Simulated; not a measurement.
```xyz
11
Lattice="6.320 0.000 0.000 0.000 3.160 0.000 0.000 0.000 25.513" Properties=species:S:1:pos:R:3 subject="Simulated STM of W(100)-(2x1)-Tl, hollow site" method="plane-wave DFT, LDA, built-in PAW; Tersoff-Hamann images (and 3 further levels or steps)" program="unnamed code" settings_of_one_run="cutoff 420 eV, 10×20×1 k-mesh, Fermi-Dirac occupations, smearing width 0.05 eV, surface W(100)-(2x1)-Tl, hollow site, biases (-0.1, -0.5, -1, 0.1, 0.5, 1) V, heights (2.5, 4) Å, PAW set soft 2" cost="6 runs, 16 min in all on 4 threads of Arm Neoverse V1, shared host (the runs of this entry)" notes="The program’s warnings: xc potential rough in thin density. Windows of 0.1 eV or less hold few states of the mesh, so their images are sensitive to sampling. The in-plane cell was held at the value typed in, not relaxed. Spin-orbit coupling is left out, which matters for the bands of elements this heavy." work_function="4.64 eV" filled_states_sample_bias_minus_0p1_v_setpoint_the_mean_density_at_2p5_a="corrugation 1.3 Å, highest over Tl" filled_states_sample_bias_minus_0p1_v_setpoint_the_mean_density_at_4_a="corrugation 0.87 Å, highest over Tl" filled_states_sample_bias_minus_0p5_v_setpoint_the_mean_density_at_2p5_a="corrugation 1.3 Å, highest over Tl" filled_states_sample_bias_minus_0p5_v_setpoint_the_mean_density_at_4_a="corrugation 0.88 Å, highest over Tl" filled_states_sample_bias_minus_1_v_setpoint_the_mean_density_at_2p5_a="corrugation 1.1 Å, highest over Tl" filled_states_sample_bias_minus_1_v_setpoint_the_mean_density_at_4_a="corrugation 0.69 Å, highest over Tl" empty_states_sample_bias_plus_0p1_v_setpoint_the_mean_density_at_2p5_a="corrugation 1.2 Å, highest over Tl" empty_states_sample_bias_plus_0p1_v_setpoint_the_mean_density_at_4_a="corrugation 0.80 Å, highest over Tl" empty_states_sample_bias_plus_0p5_v_setpoint_the_mean_density_at_4_a="corrugation 0.95 Å, highest over Tl" empty_states_sample_bias_plus_1_v_setpoint_the_mean_density_at_4_a="corrugation 1.0 Å, highest over Tl"
W     0.000    0.000    8.500
W     3.160    0.000    8.500
W     1.580    1.580   10.080
W     4.740    1.580   10.080
W     0.012    0.000   11.614
W     3.148    0.000   11.614
W     1.580    1.580   13.226
W     4.740    1.580   13.140
W    -0.157    0.000   14.653
W     3.317    0.000   14.653
Tl    1.580    1.580   16.378
```

[Logs are printed without paths, hosts, clocks, repeated set-up lines and the standing remarks that a program may print on its own settings, such as how far it seeks lower states.]

[Hosts, paths, dates, database ids (printed as entryN), source tags and the programs' standing remarks are cut or masked in the printed files.]
